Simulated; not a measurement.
## CaO (001) on ZrC(001): work function and capacitance: cost of one run

Plane-wave DFT, PBE-D3(BJ), built-in PAW. The cell holds 14 atoms.

input.yaml

```yaml
crystal:
  lattice:
    - [3.40118362, 0.0, 0.0]
    - [0.0, 3.40118362, 0.0]
    - [0.0, 0.0, 33.416221004]
  atoms:
    - { symbol: Zr, position: [0.5, 0.5, 0.2693302752] }
    - { symbol: C, position: [0.0, 0.0, 0.2693302752] }
    - { symbol: Zr, position: [0.0, 0.0, 0.3383658194] }
[... 5 atom lines left out ...]
    - { symbol: Ca, position: [0.0, 0.0, 0.5867276555] }
    - { symbol: O, position: [0.5, 0.5, 0.5867276555] }
    - { symbol: Ca, position: [0.5, 0.5, 0.6586986901] }
    - { symbol: O, position: [0.0, 0.0, 0.6586986901] }
    - { symbol: Ca, position: [0.0, 0.0, 0.7306697248] }
    - { symbol: O, position: [0.5, 0.5, 0.7306697248] }
kpoints:
  mp_grid: { grid: [10, 10, 1] }
hamiltonian:
  xc: pbe
  dispersion: d3bj
scf:
  occupations: { method: fermi_dirac, width: 0.1 }
  convergence: { dr2_threshold: 1.0e-09 }
efield:
  axis: 3
  dipole_correction: true
  ramp_position: 0.97
  ramp_width: 0.06
relax:
  f_tol: 0.01
  max_steps: 90
  constraints: [{ sites: [0, 1, 2, 3] }]
output:
  write_potential: true
  write_density: true
  volumetric_format: npy
```

On the command line:

```bash
> dft run input.yaml --threads 4 --pin off --max-ram 8192MiB --backend cpu --events-out ev --progress --plain --runs-dir out
```

The cutoff in use is 420 eV. For reference, a run of the same kind (10 atoms, 21 k-points, 50 bands and 6,451 plane waves; 90 SCF cycles) took 70 s and 0.79 GiB on the same hardware.

**Question.** How long does this run take on 4 threads of Arm Neoverse V2, shared host, and how much memory does it need?

A cutoff of 420 eV is a sphere of radius 10.5 Å⁻¹, so a cell of 387 Å³ holds about V·G³/6π² = 7,555 plane waves. At two electrons a band, the 112 electrons need 56 bands, and 14 more are carried. Symmetry cuts the 10×10×1 mesh from 100 to 21 points. The run has 21 k-points, 70 bands and 7,571 plane waves. Taking the work of a cycle as k-points × spins × bands × plane waves, that is 1.6 times the reference, or 1.9 min at the reference's 90 cycles. The run needed 105 SCF cycles over 8 ionic steps, which makes it about 2.2 min. One copy of the wavefunctions takes 0.17 GiB at 16 bytes a coefficient, against 0.1 GiB in the reference; grids, projectors and work arrays come on top. Measured: about 2.3 min, with a peak of 1 GiB. The estimate holds within 25 %.

[Logs are printed without paths, hosts, clocks, repeated set-up lines and the standing remarks that a program may print on its own settings, such as how far it seeks lower states.]

[Hosts, paths, dates, database ids (printed as entryN), source tags and the programs' standing remarks are cut or masked in the printed files.]

[Maps of the electrostatic potential energy from the program leave out the sawtooth potential of an applied field or a dipole correction, so their vacuum need not be flat; planar profiles and work functions include it.]
